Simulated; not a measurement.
**5-layer 1T-SnSSe (AA) in a perpendicular field**

What dipole does a perpendicular field induce in the 5-layer 1T-SnSSe (AA), and does the gap follow? A positive field points along +c.

Method: plane-wave DFT, PBE-D3(BJ), built-in PAW.

Most raw output is cut from this account.

## (1) The structure

The cell holds 15 atoms: 5 Se, 5 Sn and 5 S. Cell: a = 3.785 Å, b = 3.785 Å, c = 75.839 Å, α = 90.0°, β = 90.0°, γ = 120.0°. Regions: layer 1: 1T-SnSSe, 3 atoms (1 Se, 1 Sn and 1 S); layer 2: 1T-SnSSe, 3 atoms (1 Se, 1 Sn and 1 S); layer 3: 1T-SnSSe, 3 atoms (1 Se, 1 Sn and 1 S); layer 4: 1T-SnSSe, 3 atoms (1 Se, 1 Sn and 1 S); layer 5: 1T-SnSSe, 3 atoms (1 Se, 1 Sn and 1 S). Vacuum lies along c.

## (2) Relaxation

The starting cell is a guess, so the in-plane lattice and the atoms are relaxed first, with the slab cut off from its images along the normal.

input.yaml reads:

```yaml
crystal:
  lattice:
    - [3.785, 0.0, 0.0]
    - [-1.8925, 3.2779061533, 0.0]
    - [0.0, 0.0, 75.8393550995]
  atoms:
    - { symbol: Se, position: [0.6666666667, 0.3333333333, 0.3520599557] }
    - { symbol: Sn, position: [0.0, 0.0, 0.3672689963] }
    - { symbol: S, position: [0.3333333333, 0.6666666667, 0.3790627041] }
    - { symbol: Se, position: [0.6666666667, 0.3333333333, 0.4192792908] }
    - { symbol: Sn, position: [0.0, 0.0, 0.4344883314] }
    - { symbol: S, position: [0.3333333333, 0.6666666667, 0.4462820391] }
    - { symbol: Se, position: [0.6666666667, 0.3333333333, 0.4864986258] }
    - { symbol: Sn, position: [0.0, 0.0, 0.5017076664] }
    - { symbol: S, position: [0.3333333333, 0.6666666667, 0.5135013742] }
    - { symbol: Se, position: [0.6666666667, 0.3333333333, 0.5537179609] }
    - { symbol: Sn, position: [0.0, 0.0, 0.5689270014] }
    - { symbol: S, position: [0.3333333333, 0.6666666667, 0.5807207092] }
    - { symbol: Se, position: [0.6666666667, 0.3333333333, 0.6209372959] }
    - { symbol: Sn, position: [0.0, 0.0, 0.6361463365] }
    - { symbol: S, position: [0.3333333333, 0.6666666667, 0.6479400443] }
  periodic: [true, true, false]
kpoints:
  mp_grid: { grid: [12, 12, 1] }
hamiltonian:
  xc: pbe
  dispersion: d3bj
scf:
  occupations: { method: fermi_dirac, width: 0.05 }
  convergence: { dr2_threshold: 1.0e-09 }
relax:
  f_tol: 0.004
  max_steps: 90
  cell: {}
output:
  write_potential: true
  write_density: true
  volumetric_format: npy
```

Run with:

```
> dft run input.yaml --threads 8 --pin off --max-ram 16384MiB --backend cpu --events-out ev --progress --plain --runs-dir out
```

It took 4.9 min on 8 threads of AMD EPYC 9B45 (Zen 5), shared host; peak memory 4.4 GiB; 38 min of CPU time.

The steps of the relaxation:

```csv
step,energy less that of the first step (eV),largest force component (eV/Å),volume (Å³)
1,0.0000,5.1511,940.93
2,-8.9621,2.8790,984.64
3,-11.9211,1.2314,974.97
4,-12.4162,0.1954,963.10
5,-12.5660,0.1203,960.67
6,-12.6846,0.1125,957.14
7,-12.7848,0.1085,950.06
8,-12.8672,0.0721,942.55
9,-12.9295,0.0451,935.89
10,-12.9717,0.0710,933.56
11,-12.9588,0.3081,921.19
12,-12.9869,0.0334,931.00
13,-12.9974,0.0134,928.74
14,-13.0065,0.0075,925.99
15,-13.0078,0.0101,925.01
16,-13.0077,0.0092,924.85
17,-13.0079,0.0060,925.45
18,-13.0080,0.0130,925.02
19,-13.0080,0.0003,925.24
20*,-13.0066,0.0003,925.24
21,-13.0066,0.0037,924.85
22*,-13.0066,0.0037,924.85
```

Relaxation steps marked * repeat the geometry before them on a plane-wave basis chosen anew for their cell, so energy and pressure can jump there. Relaxation steps 11, 16, 18 were tried and not accepted.

The run keeps the 6 symmetry operations that it works with, so distortions that break them were not tested.

```csv
cell as run,before,after,change
a (Å),3.785,3.753,-0.9 %
b (Å),3.785,3.753,-0.9 %
```

The atoms that moved most (Å, along periodic axes as changes of fractional coordinates times the final cell, across vacuum about the mean position):

```
atom     dx     dy      dz  length
 S15  0.000  0.000   2.162   2.162
 Se1  0.000  0.000  -2.129   2.129
 Sn2  0.000  0.000  -1.665   1.665
Sn14  0.000  0.000   1.596   1.596
 S12  0.000  0.000   1.348   1.348
 Se4  0.000  0.000  -1.312   1.312
Se13  0.000  0.000   1.133   1.133
  S3  0.000  0.000  -1.099   1.099
```

Numbers from this step:

```
energy at zero smearing : -61986.5795 eV
```

The lattice constant a goes from 3.785 to 3.753 Å.

## (3) Single point, field 0, start network

A sawtooth potential applies the field, turning back in the middle of the vacuum. With the dipole correction the typed value is the field outside the slab. The induced dipole is small, so the SCF threshold is tight.

The cell differs from the one that the last finished run ended in (c 75.839 → 44.730 Å).

input.yaml reads:

```yaml
crystal:
  lattice:
    - [3.752519504, 0.0, 0.0]
    - [-1.876259752, 3.2497772187, 0.0]
    - [0.0, 0.0, 44.7303381128]
  atoms:
    - { symbol: Se, position: [0.6666666667, 0.3333333333, 0.2012057226] }
    - { symbol: Sn, position: [0.0, 0.0, 0.2373560099] }
    - { symbol: S, position: [0.3333333333, 0.6666666667, 0.2700159165] }
    - { symbol: Se, position: [0.6666666667, 0.3333333333, 0.3334298707] }
    - { symbol: Sn, position: [0.0, 0.0, 0.3695015564] }
    - { symbol: S, position: [0.3333333333, 0.6666666667, 0.4021487178] }
    - { symbol: Se, position: [0.6666666667, 0.3333333333, 0.4656774048] }
    - { symbol: Sn, position: [0.0, 0.0, 0.5017507481] }
    - { symbol: S, position: [0.3333333333, 0.6666666667, 0.5343993653] }
    - { symbol: Se, position: [0.6666666667, 0.3333333333, 0.5979026278] }
    - { symbol: Sn, position: [0.0, 0.0, 0.6339731914] }
    - { symbol: S, position: [0.3333333333, 0.6666666667, 0.6666224648] }
    - { symbol: Se, position: [0.6666666667, 0.3333333333, 0.7300106623] }
    - { symbol: Sn, position: [0.0, 0.0, 0.766140915] }
    - { symbol: S, position: [0.3333333333, 0.6666666667, 0.7987942774] }
kpoints:
  mp_grid: { grid: [12, 12, 1] }
  band_path:
    path: [[0, 0, 0], [0.5, 0, 0], [0.33333333, 0.33333333, 0], [0, 0, 0]]
    npoints: 16
hamiltonian:
  xc: pbe
  dispersion: d3bj
scf:
  occupations: { method: fermi_dirac, width: 0.02585 }
  convergence: { dr2_threshold: 1.0e-10 }
efield:
  axis: 3
  dipole_correction: true
  ramp_position: 0.97
  ramp_width: 0.06
  amplitude: 0
output:
  dos: { projected: true, e_range: [-6, 5] }
  write_potential: true
  write_density: true
  volumetric_format: npy
  elf: true
```

Run time: 16 s. Hardware: 8 threads; peak memory 4 GiB.

Numbers from this step:

```
energy at zero smearing            : -61986.5825 eV
dipole along the normal            : -0.07268 e·Å
gap along the path                 : 0.2658 eV
smallest direct gap along the path : 0.6383 eV
step between the vacuum levels     : 1.078 eV
ionisation energy, upper face      : 6.379 eV
electron affinity, upper face      : 6.114 eV
ionisation energy, lower face      : 5.301 eV
gap, the smaller of path and mesh  : 0.2658 eV
```

The electron's electrostatic potential energy less the Fermi level oscillates, so the rows of the table below give means over windows of 5.96 Å about each position, cut where the curve ends. Its maxima inside the range that stand out by 2 % of the span (Å: eV): 13.7: 1.06, 19.7: 1.26, 25.5: 1.43, 31.5: 1.62. Its minima: 10.9: -4.28, 16.8: -4.12, 22.8: -3.93, 28.6: -3.74, 34.6: -3.53.

Running mean over a fixed 2.5 Å (it still follows the layers) of the planar mean; the ramp of the sawtooth is left out. Table of electron's electrostatic potential energy less the Fermi level by z; means over each step:

```
z (Å)  electron's electrostatic potential energy less the Fermi level (eV)
 6.56                                                                 3.17
12.52                                                                -1.94
18.48                                                                -1.75
24.44                                                                -1.57
30.40                                                                -1.38
36.36                                                                 1.19
```

The density of states has structure finer than the step of the table below, so its rows give means over 0.2 eV, whole bins alone (the curve runs from -6 to 2.11 eV). Peaks (eV: height): -1.86: 17.5, -1.48: 26.6, -1.40: 21.6, -1.18: 21.8, -1.07: 19.5, -0.84: 20.8, -0.68: 20.9.

The density of states by energy, zero at the Fermi level of the run, which the smearing sets inside the gap; means over each step:

```
energy (eV)  density of states (states/eV a cell)
       -5.8                                  1.59
       -5.6                                 0.784
       -5.4                                  1.87
       -5.2                                  2.87
       -5.0                                  5.08
       -4.8                                  6.50
       -4.6                                  6.96
       -4.4                                  7.64
       -4.2                                  7.38
       -4.0                                  7.60
       -3.8                                  8.08
       -3.6                                  10.4
       -3.4                                  11.1
       -3.2                                  11.4
       -3.0                                  11.6
       -2.8                                  11.1
       -2.6                                  10.2
       -2.4                                  9.96
       -2.2                                  9.51
       -2.0                                  10.5
       -1.8                                  11.7
       -1.6                                  12.5
       -1.4                                  15.7
       -1.2                                  14.9
       -1.0                                  14.3
       -0.8                                  14.1
       -0.6                                  11.9
       -0.4                                  5.19
       -0.2                                  1.24
        0.0                                1.4e-4
        0.2                                 0.444
        0.4                                  1.14
        0.6                                  2.10
        0.8                                  4.50
        1.0                                  5.51
        1.2                                  7.51
        1.4                                  8.06
        1.6                                  7.11
        1.8                                  6.00
        2.0                                  4.68
```

Projected DOS per atom over height of the atomic layer and energy from the Fermi level. Layers: Se Sn S Se Sn S Se Sn S Se Sn S Se Sn S from below.

Ten even steps from '_' (0.00 states/eV) to '@' (2.77 states/eV), each cell a mean:
```
____________........::..::::::
........::....::....::........
..::....::....::........__..__
..::........__..______________
__..__________________________
______________________________
__________________::__..==__..
______::__..++__--##__++@@__**
==__::##__==%%__++++__--==__==
**__==**__==--__--==__==--__==
**__++--__----__==::__--..__--
==__--::__--::__--::__--::..--
::__::::__--::..--::..----::==
::..--::..--::..==::::==::..--
::::==::::==::::--::..--::..::
::::==::..--::..::....::......
....::....::....::............
....::................::::....
....::....::....::......______
..::::......__________________
______________________________
__________________________..__
```
Columns: height of the atomic layer (Å) from 9 to 35.7 (not evenly spaced); rows upwards: energy from the Fermi level (eV) from -5.96 to 2.05.

The electronic bands at the labelled points (eV, zero at the Fermi level of the run, which the smearing sets inside the gap):

```
  point  band 87  band 88  band 89  band 90  band 91  band 92  band 93  band 94
      Γ    -0.35    -0.35    -0.15    -0.15     0.68     1.15     1.51     1.84
halfway    -0.73    -0.54    -0.54    -0.29     0.95     1.24     1.47     1.70
      M    -0.98    -0.96    -0.78    -0.52     0.12     0.39     0.60     0.76
halfway    -1.17    -1.11    -0.87    -0.72     0.83     1.04     1.23     1.43
      K    -1.20    -1.07    -0.81    -0.70     0.79     1.14     1.45     1.77
halfway    -0.94    -0.82    -0.64    -0.44     1.41     1.56     1.74     1.93
      Γ    -0.35    -0.35    -0.15    -0.15     0.68     1.15     1.51     1.84
```

ELF in the ca plane at fractional y = 0.000, with atoms of Sn within 0.2 Å of it. It is the smooth field of the valence electrons, not physical close to the nuclei.

Values, 6 rows by 16 columns, each cell a mean:
```
0.00 0.00 0.00 0.00 0.00 0.01 0.05 0.21 0.15 0.18 0.15 0.02 0.05 0.22 0.14 0.19
0.00 0.00 0.00 0.00 0.00 0.09 0.37 0.50 0.29 0.31 0.45 0.12 0.30 0.49 0.28 0.33
0.00 0.00 0.00 0.00 0.01 0.23 0.67 0.68 0.30 0.38 0.70 0.24 0.53 0.67 0.27 0.42
0.00 0.00 0.00 0.00 0.01 0.20 0.62 0.66 0.31 0.38 0.66 0.21 0.49 0.64 0.28 0.41
0.00 0.00 0.00 0.00 0.00 0.05 0.23 0.39 0.26 0.27 0.33 0.07 0.20 0.39 0.25 0.28
0.00 0.00 0.00 0.00 0.00 0.01 0.03 0.18 0.11 0.14 0.13 0.01 0.03 0.20 0.09 0.16
```
Columns run along c (16.0 Å, from fractional 0.04 to 0.40 of the cell), rows up along a (3.8 Å). Atoms in or near the plane, at fractional coordinates: Sn at (0.24, 0.00), Sn at (0.37, 0.00).

Valence density in the ca plane at fractional y = 0.000, with atoms of Sn within 0.2 Å of it. It is the smooth field of the valence electrons, not physical close to the nuclei.

Ten steps, logarithmic in the rise over the least value, from '0' (0 e/Å³) to '9' (14 e/Å³), each cell a mean:
```
00000000000000000000125898521000000012479863
00000000000000000001123565321000000011246642
00000000000000000011122232221100001112223322
00000000000000000112222111222210001222211112
00000000000000000122221111122211011222211112
00000000000000000112221111222210011222211112
00000000000000000011222222222110001122222222
00000000000000000001122444221100000111234432
00000000000000000000124787421000000011368752
00000000000000000000125899621000000012489973
```
Columns run along c (16.0 Å, from fractional 0.04 to 0.40 of the cell), rows up along a (3.8 Å). Atoms in or near the plane, at fractional coordinates: Sn at (0.24, 0.00), Sn at (0.37, 0.00).

Electrostatic potential energy in the ca plane at fractional y = 0.000, with atoms of Sn within 0.2 Å of it. With pseudopotentials it is smooth inside the atoms' cores, unlike the true potential.

Ten even steps from '0' (-14 eV) to '9' (9 eV), each cell a mean:
```
99999999999999999998740898137899999985059931
99999999999999999998861021158899999987302104
99999999999999999988875323578899999887642247
99999999999999999987777777777889998777777777
99999999999999999876678888877789998666788887
99999999999999999876677878777789998767787787
99999999999999999988777555678899998877765567
99999999999999999998873100368899999887510025
99999999999999999998850475047899999986127612
99999999999999999998731999227899999985079941
```
Columns run along c (16.0 Å, from fractional 0.04 to 0.40 of the cell; values clipped at the 3rd and 97th percentile), rows up along a (3.8 Å). Atoms in or near the plane, at fractional coordinates: Sn at (0.24, 0.00), Sn at (0.37, 0.00).

The gap is 0.27 eV, with the valence edge 6.38 eV and the conduction edge 6.11 eV under the upper vacuum level.

## (4) Atoms held, field 0.1 V/Å

Edit input.yaml of step 3 so:

```diff
@@ -37,5 +37,4 @@
   ramp_width: 0.06
-  amplitude: 0
+  amplitude: 0.1
 output:
-  dos: { projected: true, e_range: [-6, 5] }
   write_potential: true
@@ -43,2 +42 @@
   volumetric_format: npy
-  elf: true
```

Wall time 18 s (8 threads); peak memory 3.7 GiB.

The dipole is 0.112 e·Å, 0.185 e·Å from its value without field, and the gap 0.147 eV.

## (5) Single point, field -0.1 V/Å

Edit input.yaml of step 4 so:

```diff
@@ -37,3 +37,3 @@
   ramp_width: 0.06
-  amplitude: 0.1
+  amplitude: -0.1
 output:
```

Run time: 18 s. Hardware: 8 threads; peak memory 3.7 GiB.

The dipole is -0.250 e·Å, -0.177 e·Å from its value without field, and the gap 0.491 eV.

## (6) Single point, field 0.2 V/Å

Edit input.yaml of step 5 so:

```diff
@@ -37,3 +37,3 @@
   ramp_width: 0.06
-  amplitude: -0.1
+  amplitude: 0.2
 output:
```

Elapsed: 18 s, on 8 threads; peak memory 3.7 GiB.

The dipole is 0.302 e·Å, 0.374 e·Å from its value without field, and the gap 0.097 eV.

## (7) Atoms held, field 0.3 V/Å

Edit input.yaml of step 6 so:

```diff
@@ -37,3 +37,3 @@
   ramp_width: 0.06
-  amplitude: 0.2
+  amplitude: 0.3
 output:
```

Wall time 19 s (8 threads); peak memory 3.7 GiB; 2.4 min of CPU time.

The dipole is 0.493 e·Å, 0.565 e·Å from its value without field, and the gap 0.066 eV.

## (8) Response, atoms held

This step: plane-wave DFT, PBE-D3(BJ), built-in PAW; response to a field along the normal, atoms held.

The dipoles give the slope, and the difference of two potentials shows where the field is screened.

This step gave:

```yaml
equivalent_conductor_thickness_p_eps_0ae: 26.84 Å
distance_between_the_outer_atoms: 26.73 Å
```

The dipole of the cell by applied field:

```
applied field (V/Å)  dipole of the cell (e·Å)
             -0.100                    -0.250
              0.000                   -0.0727
              0.100                     0.112
              0.200                     0.302
              0.300                     0.493
```

Local field over the applied field, running mean. From the potentials at -0.1 and 0.1 V/Å; running mean over 2.8 Å. The local field over applied field by z:

z (Å), local field over applied field and a bar:
```
        5      0.995 ##############################
        6      0.959 #############################
        7      0.785 #######################
        8      0.468 ##############
        9      0.171 ####
       10      0.051 #
       11      0.045 #
       12      0.088 ##
       13      0.130 ###
       14      0.125 ###
       15      0.068 #
       16      0.031 
       17      0.039 
       18      0.086 ##
       19      0.130 ###
       20      0.118 ###
       21      0.060 #
       22      0.029 
       23      0.041 
       24      0.090 ##
       25      0.130 ###
       26      0.113 ###
       27      0.056 #
       28      0.028 
       29      0.045 #
       30      0.094 ##
       31      0.125 ###
       32      0.102 ##
       33      0.063 #
       34      0.051 #
       35      0.099 ##
       36      0.286 ########
       37      0.604 ##################
       38      0.880 ##########################
       39      0.983 ##############################
       40      0.998 ##############################
```

The induced electron density oscillates, so the rows of the table below give means over windows of 2.98 Å about each position, cut where the curve ends. Its maxima inside the range that stand out by 2 % of the span (Å: e/Å³ per V/Å): 8.1: 0.00350, 11.2: 7.6e-4, 14.0: 0.00103, 17.0: 5.1e-4, 20.0: 0.00102, 23.0: 5.2e-4, 25.9: 0.00101, 28.9: 5.3e-4, 31.8: 0.00115, 34.7: 8.5e-4. Its minima: 10.0: -8.7e-4, 12.8: -0.00110, 16.0: -6.5e-4, 18.8: -0.00101, 21.8: -6.2e-4, 24.6: -0.00101, 27.7: -6.4e-4, 30.6: -9.8e-4, 33.7: -9.2e-4, 36.7: -0.00350.

Electrons, planar mean, per unit field. Induced electron density against z; means over each step:

z (Å), induced electron density (e/Å³ per V/Å) and a bar from the least value:
```
     5.52    0.00020 #############
     8.50    0.00162 ##############################
    11.48   -0.00028 #######
    14.46    0.00028 ##############
    17.44   -0.00029 #######
    20.42    0.00028 ##############
    23.40   -0.00029 #######
    26.38    0.00028 ##############
    29.36   -0.00029 #######
    32.34    0.00019 #############
    35.32   -0.00091 
    38.30   -0.00078 ##
```

The smaller of the gaps on the path and on the k-mesh, counted as 0 under 0.03 eV. Gap against applied field:

```
applied field (V/Å)  gap (eV)
             -0.100     0.491
              0.000     0.266
              0.100     0.146
              0.200    0.0971
              0.300     0.066
```

By hand: between -0.1 and 0.1 V/Å the dipole changes by 0.3617 e·Å, a slope of 1.809 e·Å²/V. A perfect conductor of thickness t has p = ε₀AEt, so t = 180.95 × 1.809 / 12.195 = 26.84 Å (e/ε₀ = 180.95 V·Å, A in Å²).

The induced dipole is that of a conductor 26.84 Å thick.

## (9) What came out

* gap without field: 0.266 eV
* ionisation energy, upper face: 6.38 eV
* electron affinity, upper face: 6.11 eV
* step between the vacuum levels: 1.08 eV
* equivalent conductor thickness, atoms held: 26.8 Å

**Reading.** The induced dipole equals that of a perfect conductor 26.84 Å thick, while the outer atoms lie 26.73 Å apart; an out-of-plane ε follows only once a thickness t is chosen, by 1 − 1/ε = 26.84 Å / t. The two faces differ: the vacuum level above lies 1.08 eV higher than the one below. The gap goes from 0.27 eV to 0.07 eV at 0.3 V/Å. With the field reversed the gap is 0.49 eV at -0.1 V/Å. Semilocal functionals give gaps that are too small, and excitons are not included. Atoms moved by up to 2.2 Å in the relaxation, so the end structure is to be read from its coordinates and not from the name. Spin-orbit coupling is left out, which matters for the bands of elements this heavy.

[Logs are printed without paths, hosts, clocks, repeated set-up lines and the standing remarks that a program may print on its own settings, such as how far it seeks lower states.]

[Hosts, paths, dates, database ids (printed as entryN), source tags and the programs' standing remarks are cut or masked in the printed files.]

[Maps of the electrostatic potential energy from the program leave out the sawtooth potential of an applied field or a dipole correction, so their vacuum need not be flat; planar profiles and work functions include it.]

[The density of states shown here was stored with 400 of the rows of the run's finer table, so its peaks can read low, often by over a quarter, or be missed, and its means over a window can be off by a tenth or more.]
